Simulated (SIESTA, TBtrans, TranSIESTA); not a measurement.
# Transport through 2 Pd atoms in a Nb chain, part 3 of 5

How does 2 Pd atoms in a Nb chain carry current as the voltage rises? The current runs along the third cell vector; the first and last atoms are layers of the leads.

SIESTA 5.4.2, TranSIESTA 5.4.2 and TBtrans 5.4.2; PBE, numerical atomic orbitals (DZP), PseudoDojo norm-conserving files converted to PSML; Green functions with half-infinite leads (the session's first sound run).

So far, transmission at the Fermi level: step 4 (T(E) at 0 V) 1.40. Also open channels of the lead: step 4 6.00.

In doubt: a PseudoDojo file used here is known to give poor structures and forces, which bears on pressures, cells, forces and phonons.

### Step 6. Transmission and current under bias, bias 0.1 V

This step: PBE, numerical atomic orbitals (DZP), PseudoDojo norm-conserving files converted to PSML; open system by non-equilibrium Green functions (TBtrans 5.4.2).

The transmission is formed anew from the Hamiltonian under bias, and the current is its integral weighted by the difference of the leads' Fermi functions.

Contents of TBT.fdf:

```
TS.Voltage 0.1 eV
%block TBT.k
  1 0 0 0.0
  0 1 0 0.0
  0 0 1 0.0
%endblock TBT.k
%block TBT.Contour.line
  from -2.0125 eV to 2.0125 eV
  delta 0.025 eV
  method mid-rule
%endblock TBT.Contour.line
TBT.T.Bulk true
TBT.DOS.Gf true
TBT.T.Eig 3
TBT.Elecs.Eta 0.0001 eV
TBT.DOS.A true
TBT.Current.Orb true
%include DEV.fdf
```

The run is started by

```sh
$ OMP_NUM_THREADS=1 mpirun -n 2 tbtrans TBT.fdf > main.tbt0.1.out
```

The program printed:

```text
[set-up: chosen lines alone; mixer, timer, moment and ruler lines and repeats of a warning are left out throughout]
                           *  WELCOME TO TBtrans  *
reinit: Reading from file TBT.fdf
reinit: System Label: DEV
tbt: Number of transport k-points = 1
tbt: Electronic temperature (reference)             =  300.0000 K
tbt: Voltage                                        =    0.1000 Volts
tbt:           >> Electrodes <<
tbt: >> Left
tbt:   Chemical shift                               =    0.050000 eV
tbt:   Electronic temperature                       =  300.000000 K
tbt:   Electrode self-energy imaginary Eta          =  0.1000E-03 eV
tbt: >> Right
tbt:   Chemical shift                               =   -0.050000 eV
tbt:   Electronic temperature                       =  300.000000 K
tbt:   Electrode self-energy imaginary Eta          =  0.1000E-03 eV
ts:              >> TBtrans contour <<
 Left principal cell is perfect!
 Right principal cell is perfect!
Region (6): [A]-device
  [ 5 -- 10 ]
  [ 1 -- 4 ]
  [ 5 -- 7 ]
  [ 11 -- 14 ]
  [ 8 -- 10 ]
Region (3): [TRI] device region
tbt: [memory] sum of electrode and sparse: 1.316 MB
tbt: Estimated file size of DEV.TBT.nc: 5.742 MB
[...]
Currents (ensure entire Fermi function window):
Left -> Right, V [V] / I [A]: 0.100000     V / 0.543000E-05 A
Left -> Right, V [V] / P [W]: 0.100000     V / -.275339E-06 W
```

It took 5.2 s on 2 MPI ranks of Arm Neoverse V1, shared host; peak memory 0.19 GiB.

Numbers from this step:

```yaml
transmission_at_the_fermi_level: 1.402
current: 1.09e-5 A, both spins
```

One spin; bias 0.1 V. Transmission against energy, zero at the mean Fermi level:

| energy (eV) | transmission |
| --- | --- |
| -2.000 | 1.40 |
| -1.900 | 1.33 |
| -1.800 | 1.28 |
| -1.700 | 1.23 |
| -1.600 | 1.20 |
| -1.500 | 1.17 |
| -1.400 | 1.28 |
| -1.300 | 1.49 |
| -1.200 | 1.64 |
| -1.100 | 1.70 |
| -1.050 | 1.71 |
| -1.000 | 1.70 |
| -0.900 | 1.68 |
| -0.800 | 1.66 |
| -0.700 | 1.62 |
| -0.600 | 1.59 |
| -0.500 | 1.56 |
| -0.400 | 1.53 |
| -0.300 | 1.49 |
| -0.200 | 1.46 |
| -0.100 | 1.43 |
| 0.000 | 1.40 |
| 0.100 | 1.37 |
| 0.200 | 1.34 |
| 0.300 | 1.31 |
| 0.400 | 1.28 |
| 0.500 | 1.26 |
| 0.600 | 1.24 |
| 0.700 | 1.22 |
| 0.800 | 1.21 |
| 0.900 | 1.20 |
| 1.000 | 1.18 |
| 1.100 | 1.18 |
| 1.200 | 1.17 |
| 1.300 | 1.16 |
| 1.400 | 1.15 |
| 1.500 | 1.14 |
| 1.600 | 1.12 |
| 1.700 | 1.09 |
| 1.800 | 1.01 |
| 1.900 | 1.01 |
| 2.000 | 1.01 |

The current is 10.9 μA for both spins, so I/V is 1.40 G0. TBtrans prints one spin, half of that. By hand: Landauer's sum over the window from -0.05 to 0.05 eV: T at five even points is 1.42, 1.41, 1.40, 1.39, 1.39, Simpson's rule gives a mean of 1.40, and I ≈ 77.48 µS × 1.40 × 0.1 V = 10.9 μA, with sharp Fermi edges.

### Step 7. Self-consistent junction under bias, bias 0.2 V

This step: PBE, numerical atomic orbitals (DZP), PseudoDojo norm-conserving files converted to PSML; open system by non-equilibrium Green functions (TranSIESTA 5.4.2).

The bias moves on to 0.2 V from the last converged density.

Contents of DEV.fdf:

```
SystemLabel DEV
NumberOfAtoms 14
NumberOfSpecies 2
%block ChemicalSpeciesLabel
  1 41 Nb
  2 46 Pd
%endblock ChemicalSpeciesLabel
LatticeConstant 1.0 Ang
%block LatticeVectors
  9.000000 0.000000 0.000000
  0.000000 9.000000 0.000000
  0.000000 0.000000 33.092000
%endblock LatticeVectors
AtomicCoordinatesFormat Ang
%block AtomicCoordinatesAndAtomicSpecies
  4.500000 4.500000 1.175000 1
  4.500000 4.500000 3.525000 1
  4.500000 4.500000 5.875000 1
  4.500000 4.500000 8.225000 1
  4.500000 4.500000 10.575000 1
  4.500000 4.500000 12.925000 1
  4.500000 4.500000 15.296000 2
  4.500000 4.500000 17.796000 2
  4.500000 4.500000 20.167000 1
  4.500000 4.500000 22.517000 1
  4.500000 4.500000 24.867000 1
  4.500000 4.500000 27.217000 1
  4.500000 4.500000 29.567000 1
  4.500000 4.500000 31.917000 1
%endblock AtomicCoordinatesAndAtomicSpecies
XC.Functional GGA
XC.Authors PBE
PAO.BasisSize DZP
PAO.EnergyShift 0.01 Ry
PAO.SplitNorm 0.15
Mesh.Cutoff 300 Ry
ElectronicTemperature 300 K
Spin non-polarized
MaxSCFIterations 120
SCF.MustConverge true
SCF.DM.Tolerance 0.002
SCF.H.Tolerance 0.03 eV
TS.SCF.DM.Tolerance 0.0001
TS.SCF.H.Tolerance 3.675e-04 Ry
SCF.Mixer.Method Pulay
SCF.Mixer.Weight 0.1
SCF.Mixer.History 4
WriteMullikenPop 1
%block kgrid.MonkhorstPack
  1 0 0 0.0
  0 1 0 0.0
  0 0 5 0.0
%endblock kgrid.MonkhorstPack
%block TS.Elecs
  Left
  Right
%endblock TS.Elecs
%block TS.Elec.Left
  HS ELEC.TSHS
  DM-init bulk
  chemical-potential Left
  semi-inf-direction -A3
  electrode-position 1
  bulk true
  Eta 0.0001 eV
  Out-of-core true
  tbt.Out-of-core false
%endblock TS.Elec.Left
%block TS.Elec.Right
  HS ELEC.TSHS
  DM-init bulk
  chemical-potential Right
  semi-inf-direction +A3
  electrode-position end -1
  bulk true
  Eta 0.0001 eV
  Out-of-core true
  tbt.Out-of-core false
%endblock TS.Elec.Right
%block TS.ChemPots
  Left
  Right
%endblock TS.ChemPots
%block TS.ChemPot.Left
  mu V/2
  contour.eq
    begin
      C-Left
      T-Left
    end
%endblock TS.ChemPot.Left
%block TS.Contour.C-Left
  part circle
  from -110.0 eV + V/2 to -10 kT + V/2
  points 40
  method g-legendre
%endblock TS.Contour.C-Left
%block TS.Contour.T-Left
  part tail
  from prev to inf
  points 10
  method g-fermi
%endblock TS.Contour.T-Left
%block TS.ChemPot.Right
  mu -V/2
  contour.eq
    begin
      C-Right
      T-Right
    end
%endblock TS.ChemPot.Right
%block TS.Contour.C-Right
  part circle
  from -110.0 eV - V/2 to -10 kT - V/2
  points 40
  method g-legendre
%endblock TS.Contour.C-Right
%block TS.Contour.T-Right
  part tail
  from prev to inf
  points 10
  method g-fermi
%endblock TS.Contour.T-Right
TS.Elecs.Neglect.Principal true
TS.Contours.Eq.Pole 2.5 eV
%block TS.Contours.nEq
  neq
%endblock TS.Contours.nEq
%block TS.Contour.nEq.neq
  part line
  from -|V|/2 - 5 kT to |V|/2 + 5 kT
  delta 0.02 eV
  method mid-rule
%endblock TS.Contour.nEq.neq
SaveElectrostaticPotential true
DM.UseSaveDM true
SolutionMethod transiesta
TS.Voltage 0.2 eV
TS.SCF.dQ.Converge false
TS.Contours.nEq.Eta 0.005 eV
```

The run is started by

```sh
$ OMP_NUM_THREADS=1 mpirun -n 2 siesta DEV.fdf > main.scf0.2.out
```

The program printed:

```text
[...]
initatomlists: Number of atoms, orbitals, and projectors:     14   266   252
siesta: k-grid: Number of k-points = 3
ts: Voltage                                         =    0.2000 Volts
Attempting to read DM, EDM from TSDE file... Succeeded...
InitMesh: MESH = 96 x 96 x 360 = 3317760
[...]
iscf     Eharris(eV)        E_KS(eV)     FreeEng(eV)     dDmax    Ef(eV) dHmax(eV)
[...]
ts-scf:   13   -33297.313210   -33297.312268   -33297.312268  0.000401 -3.546012  0.005824
ts-q:    87.020    50.904     1.061    50.904     1.049  0.336E-01
[...]
ts-q:    87.019    50.904     1.061    50.904     1.049  0.334E-01
ts-scf:   16   -33297.324716   -33297.318814   -33297.318814  0.000088 -3.546012  0.003484
[...]
SCF Convergence by DM+H criterion
max |DM_out - DM_in|         :     0.0000875237
max |H_out - H_in|      (eV) :     0.0034844189
     Q(TS) - Q(dev)          :     0.0333774611
SCF cycle converged after 16 iterations
Total charge                  [Q]  :    192.03338
Excess charge                [dQ]  :  3.33775E-02
siesta:         Total =  -27639.419347
siesta:         Fermi =      -3.546012
dhscf: Vacuum level (max, mean) =    0.580671    0.121465 eV
Job completed
```

Wall time 49 s (2 MPI ranks); peak memory 0.93 GiB.

The potential energy less that at 0 V, bias 0.2 V oscillates, so the rows of the table below give means over windows of 2.34 Å about each position, cut where the curve ends. Its maxima inside the range that stand out by 2 % of the span (Å: eV): 8.4: 0.106, 10.6: 0.111, 12.9: 0.111, 15.3: 0.0570, 18.8: -0.0350, 21.4: -0.0743, 23.5: -0.0871. Its minima: 9.6: 0.0881, 11.7: 0.0742, 14.2: 0.0304, 17.7: -0.0613, 20.2: -0.113, 22.5: -0.109, 24.8: -0.105.

Electrostatic, mean over the points within 1.5 Å of the atoms' projections. Potential energy less that at 0 V, bias 0.2 V against z; means over each step:

z (Å), potential energy less that at 0 V, bias 0.2 V (eV) and a bar from the least value:
```
     1.17      0.099 ##############################
     3.51      0.097 #############################
     5.85      0.099 #############################
     8.19      0.102 ##############################
    10.53      0.093 #############################
    12.87      0.084 ###########################
    15.21      0.042 #####################
    17.55     -0.041 #########
    19.89     -0.080 ###
    22.23     -0.091 #
    24.57     -0.099 
    26.91     -0.100 
    29.25     -0.097 
    31.59     -0.099
```

The open region is not held to a fixed charge; it ends 0.033 electron over neutrality, which can shift levels.

### Step 8. Transmission and current under bias, bias 0.2 V

This step: PBE, numerical atomic orbitals (DZP), PseudoDojo norm-conserving files converted to PSML; open system by non-equilibrium Green functions (TBtrans 5.4.2).

TBT.fdf, as its differences from that of step 6:

```diff
@@ -1,2 +1,2 @@
-TS.Voltage 0.1 eV
+TS.Voltage 0.2 eV
 %block TBT.k
```

The run is started by

```sh
$ OMP_NUM_THREADS=1 mpirun -n 2 tbtrans TBT.fdf > main.tbt0.2.out
```

The program printed:

```text
[set-up: chosen lines alone; mixer, timer, moment and ruler lines and repeats of a warning are left out throughout]
                           *  WELCOME TO TBtrans  *
reinit: Reading from file TBT.fdf
reinit: System Label: DEV
tbt: Number of transport k-points = 1
tbt: Electronic temperature (reference)             =  300.0000 K
tbt: Voltage                                        =    0.2000 Volts
tbt:           >> Electrodes <<
tbt: >> Left
tbt:   Chemical shift                               =    0.100000 eV
tbt:   Electronic temperature                       =  300.000000 K
[...]
tbt:   Chemical shift                               =   -0.100000 eV
tbt:   Electronic temperature                       =  300.000000 K
tbt:   Electrode self-energy imaginary Eta          =  0.1000E-03 eV
ts:              >> TBtrans contour <<
 Left principal cell is perfect!
 Right principal cell is perfect!
Region (6): [A]-device
  [ 5 -- 10 ]
  [ 1 -- 4 ]
  [ 5 -- 7 ]
  [ 11 -- 14 ]
  [ 8 -- 10 ]
Region (3): [TRI] device region
tbt: [memory] sum of electrode and sparse: 1.316 MB
tbt: Estimated file size of DEV.TBT.nc: 5.742 MB
[...]
Currents (ensure entire Fermi function window):
Left -> Right, V [V] / I [A]: 0.200000     V / 0.108439E-04 A
Left -> Right, V [V] / P [W]: 0.200000     V / -.109814E-05 W
```

The job ended after 5.4 s (2 MPI ranks; peak memory 0.2 GiB).

One spin; bias 0.2 V. Transmission against energy, zero at the mean Fermi level:

| energy (eV) | transmission |
| --- | --- |
| -2.000 | 1.39 |
| -1.800 | 1.27 |
| -1.600 | 1.18 |
| -1.400 | 1.21 |
| -1.200 | 1.63 |
| -1.025 | 1.70 |
| -1.000 | 1.70 |
| -0.800 | 1.65 |
| -0.600 | 1.59 |
| -0.400 | 1.53 |
| -0.200 | 1.46 |
| 0.000 | 1.40 |
| 0.200 | 1.34 |
| 0.400 | 1.28 |
| 0.600 | 1.24 |
| 0.800 | 1.21 |
| 1.000 | 1.18 |
| 1.200 | 1.17 |
| 1.400 | 1.15 |
| 1.600 | 1.12 |
| 1.800 | 1.01 |
| 2.000 | 1.01 |

The current is 21.7 μA for both spins, so I/V is 1.40 G0. TBtrans prints one spin, half of that. By hand: Landauer's sum over the window from -0.1 to 0.1 eV: T at five even points is 1.43, 1.42, 1.40, 1.38, 1.37, Simpson's rule gives a mean of 1.40, and I ≈ 77.48 µS × 1.40 × 0.2 V = 21.7 μA, with sharp Fermi edges.

### Step 9. Self-consistent junction under bias, bias 0.4 V

This step: PBE, numerical atomic orbitals (DZP), PseudoDojo norm-conserving files converted to PSML; open system by non-equilibrium Green functions (TranSIESTA 5.4.2).

The bias moves on to 0.4 V from the last converged density.

DEV.fdf, as its differences from that of step 7:

```diff
@@ -137,3 +137,3 @@
 SolutionMethod transiesta
-TS.Voltage 0.2 eV
+TS.Voltage 0.4 eV
 TS.SCF.dQ.Converge false
```

The run is started by

```sh
$ OMP_NUM_THREADS=1 mpirun -n 2 siesta DEV.fdf > main.scf0.4.out
```

The program printed:

```text
[...]
initatomlists: Number of atoms, orbitals, and projectors:     14   266   252
siesta: k-grid: Number of k-points = 3
ts: Voltage                                         =    0.4000 Volts
Attempting to read DM, EDM from TSDE file... Succeeded...
InitMesh: MESH = 96 x 96 x 360 = 3317760
[...]
iscf     Eharris(eV)        E_KS(eV)     FreeEng(eV)     dDmax    Ef(eV) dHmax(eV)
[...]
ts-scf:   47   -33297.281725   -33297.279232   -33297.279232  0.000257 -3.546012  0.014670
ts-q:    87.020    50.904     1.066    50.904     1.042  0.324E-01
[...]
ts-q:    87.020    50.904     1.065    50.904     1.042  0.324E-01
ts-scf:   50   -33297.283063   -33297.279210   -33297.279210  0.000058 -3.546012  0.004823
[...]
SCF Convergence by DM+H criterion
max |DM_out - DM_in|         :     0.0000583345
max |H_out - H_in|      (eV) :     0.0048228505
     Q(TS) - Q(dev)          :     0.0324460579
SCF cycle converged after 50 iterations
Total charge                  [Q]  :    192.03245
Excess charge                [dQ]  :  3.24461E-02
siesta:         Total =  -27639.379743
siesta:         Fermi =      -3.546012
dhscf: Vacuum level (max, mean) =    0.577768    0.119532 eV
Job completed
```

Elapsed: 2.1 min, on 2 MPI ranks; peak memory 0.93 GiB.

The potential energy less that at 0 V, bias 0.4 V oscillates, so the rows of the table below give means over windows of 2 Å about each position, cut where the curve ends. Its maxima inside the range that stand out by 2 % of the span (Å: eV): 8.3: 0.203, 10.6: 0.212, 12.9: 0.221, 15.3: 0.112, 18.8: -0.0718, 21.4: -0.147, 23.5: -0.173. Its minima: 5.0: 0.190, 9.6: 0.165, 11.7: 0.143, 14.2: 0.0596, 17.7: -0.123, 20.2: -0.222, 22.5: -0.214, 24.8: -0.208.

Electrostatic, mean over the points within 1.5 Å of the atoms' projections. Potential energy less that at 0 V, bias 0.4 V against z; means over each step:

| z (Å) | potential energy less that at 0 V, bias 0.4 V (eV) |
| --- | --- |
| 0 | 0.199 |
| 2 | 0.195 |
| 4 | 0.191 |
| 6 | 0.193 |
| 8 | 0.200 |
| 10 | 0.185 |
| 12 | 0.174 |
| 14 | 0.109 |
| 16 | 0.0524 |
| 18 | -0.0993 |
| 20 | -0.170 |
| 22 | -0.178 |
| 24 | -0.190 |
| 26 | -0.202 |
| 28 | -0.193 |
| 30 | -0.194 |
| 32 | -0.199 |

The open region is not held to a fixed charge; it ends 0.032 electron over neutrality, which can shift levels.

### Step 10. Transmission and current under bias, bias 0.4 V

This step: PBE, numerical atomic orbitals (DZP), PseudoDojo norm-conserving files converted to PSML; open system by non-equilibrium Green functions (TBtrans 5.4.2).

TBT.fdf, as its differences from that of step 8:

```diff
@@ -1,2 +1,2 @@
-TS.Voltage 0.2 eV
+TS.Voltage 0.4 eV
 %block TBT.k
```

The run is started by

```sh
$ OMP_NUM_THREADS=1 mpirun -n 2 tbtrans TBT.fdf > main.tbt0.4.out
```

The program printed:

```text
[set-up: chosen lines alone; mixer, timer, moment and ruler lines and repeats of a warning are left out throughout]
                           *  WELCOME TO TBtrans  *
reinit: Reading from file TBT.fdf
reinit: System Label: DEV
tbt: Number of transport k-points = 1
tbt: Electronic temperature (reference)             =  300.0000 K
tbt: Voltage                                        =    0.4000 Volts
tbt:           >> Electrodes <<
tbt: >> Left
tbt:   Chemical shift                               =    0.200000 eV
tbt:   Electronic temperature                       =  300.000000 K
[...]
tbt:   Chemical shift                               =   -0.200000 eV
tbt:   Electronic temperature                       =  300.000000 K
tbt:   Electrode self-energy imaginary Eta          =  0.1000E-03 eV
ts:              >> TBtrans contour <<
 Left principal cell is perfect!
 Right principal cell is perfect!
Region (6): [A]-device
  [ 5 -- 10 ]
  [ 1 -- 4 ]
  [ 5 -- 7 ]
  [ 11 -- 14 ]
  [ 8 -- 10 ]
Region (3): [TRI] device region
tbt: [memory] sum of electrode and sparse: 1.316 MB
tbt: Estimated file size of DEV.TBT.nc: 5.742 MB
[...]
Currents (ensure entire Fermi function window):
Left -> Right, V [V] / I [A]: 0.400000     V / 0.215869E-04 A
Left -> Right, V [V] / P [W]: 0.400000     V / -.439130E-05 W
```

Wall time 5.3 s (2 MPI ranks); peak memory 0.2 GiB.

One spin; bias 0.4 V. Table of transmission by energy, zero at the mean Fermi level:

| energy (eV) | transmission |
| --- | --- |
| -2.000 | 1.38 |
| -1.800 | 1.26 |
| -1.600 | 1.15 |
| -1.400 | 1.09 |
| -1.200 | 1.58 |
| -1.000 | 1.68 |
| -0.800 | 1.65 |
| -0.600 | 1.59 |
| -0.400 | 1.52 |
| -0.200 | 1.45 |
| 0.000 | 1.39 |
| 0.200 | 1.33 |
| 0.400 | 1.28 |
| 0.600 | 1.24 |
| 0.800 | 1.21 |
| 1.000 | 1.18 |
| 1.200 | 1.17 |
| 1.400 | 1.15 |
| 1.600 | 1.05 |
| 1.800 | 1.01 |
| 2.000 | 1.01 |

The current is 43.2 μA for both spins, so I/V is 1.39 G0. TBtrans prints one spin, half of that.

### Step 11. The open system under bias, bias 0.7 V

This step: PBE, numerical atomic orbitals (DZP), PseudoDojo norm-conserving files converted to PSML; open system by non-equilibrium Green functions (TranSIESTA 5.4.2).

The bias moves on to 0.7 V from the last converged density.

DEV.fdf, as its differences from that of step 9:

```diff
@@ -137,3 +137,3 @@
 SolutionMethod transiesta
-TS.Voltage 0.4 eV
+TS.Voltage 0.7 eV
 TS.SCF.dQ.Converge false
```

The run is started by

```sh
$ OMP_NUM_THREADS=1 mpirun -n 2 siesta DEV.fdf > main.scf0.7.out
```

The program printed:

```text
[...]
initatomlists: Number of atoms, orbitals, and projectors:     14   266   252
siesta: k-grid: Number of k-points = 3
ts: Voltage                                         =    0.7000 Volts
Attempting to read DM, EDM from TSDE file... Succeeded...
InitMesh: MESH = 96 x 96 x 360 = 3317760
[...]
iscf     Eharris(eV)        E_KS(eV)     FreeEng(eV)     dDmax    Ef(eV) dHmax(eV)
[...]
ts-scf:   31   -33297.201920   -33297.203662   -33297.203662  0.000319 -3.546012  0.013410
ts-q:    87.024    50.904     1.070    50.904     1.032  0.305E-01
[...]
ts-q:    87.024    50.904     1.070    50.904     1.032  0.305E-01
ts-scf:   34   -33297.201766   -33297.201933   -33297.201933  0.000060 -3.546012  0.003806
[...]
SCF Convergence by DM+H criterion
max |DM_out - DM_in|         :     0.0000596221
max |H_out - H_in|      (eV) :     0.0038060243
     Q(TS) - Q(dev)          :     0.0305443665
SCF cycle converged after 34 iterations
Total charge                  [Q]  :    192.03054
Excess charge                [dQ]  :  3.05444E-02
siesta:         Total =  -27639.302466
siesta:         Fermi =      -3.546012
dhscf: Vacuum level (max, mean) =    0.572586    0.114237 eV
Job completed
```

Elapsed: 92 s, on 2 MPI ranks; peak memory 0.89 GiB.

The potential energy less that at 0 V, bias 0.7 V oscillates, so the rows of the table below give means over windows of 1 Å about each position, cut where the curve ends. Its maxima inside the range that stand out by 2 % of the span (Å: eV): 8.3: 0.356, 10.6: 0.378, 12.9: 0.393, 15.3: 0.188, 18.8: -0.137, 21.4: -0.262, 23.5: -0.310. Its minima: 5.0: 0.333, 9.6: 0.288, 11.7: 0.253, 14.2: 0.0979, 17.7: -0.226, 20.2: -0.392, 22.5: -0.378, 24.8: -0.368.

Electrostatic, mean over the points within 1.5 Å of the atoms' projections. Table of potential energy less that at 0 V, bias 0.7 V by z; means over each step:

| z (Å) | potential energy less that at 0 V, bias 0.7 V (eV) |
| --- | --- |
| 0 | 0.349 |
| 1 | 0.346 |
| 2 | 0.342 |
| 3 | 0.338 |
| 4 | 0.335 |
| 5 | 0.334 |
| 6 | 0.337 |
| 7 | 0.349 |
| 8 | 0.354 |
| 9 | 0.321 |
| 10 | 0.324 |
| 11 | 0.319 |
| 12 | 0.287 |
| 13 | 0.351 |
| 14 | 0.141 |
| 15 | 0.163 |
| 16 | 0.111 |
| 17 | -0.121 |
| 18 | -0.207 |
| 19 | -0.166 |
| 20 | -0.348 |
| 21 | -0.300 |
| 22 | -0.317 |
| 23 | -0.342 |
| 24 | -0.332 |
| 25 | -0.365 |
| 26 | -0.357 |
| 27 | -0.345 |
| 28 | -0.340 |
| 29 | -0.339 |
| 30 | -0.341 |
| 31 | -0.344 |
| 32 | -0.348 |
| 33 | -0.351 |

The open region is not held to a fixed charge; it ends 0.030 electron over neutrality, which can shift levels.

[end of part 3 of 5]

[Logs are printed without paths, hosts, clocks, repeated set-up lines and the standing remarks that a program may print on its own settings, such as how far it seeks lower states.]

[Hosts, paths, dates, database ids (printed as entryN), source tags and the programs' standing remarks are cut or masked in the printed files.]

[The hand estimate by Mott's formula is printed only where it lies within 25 % of the full integral.]
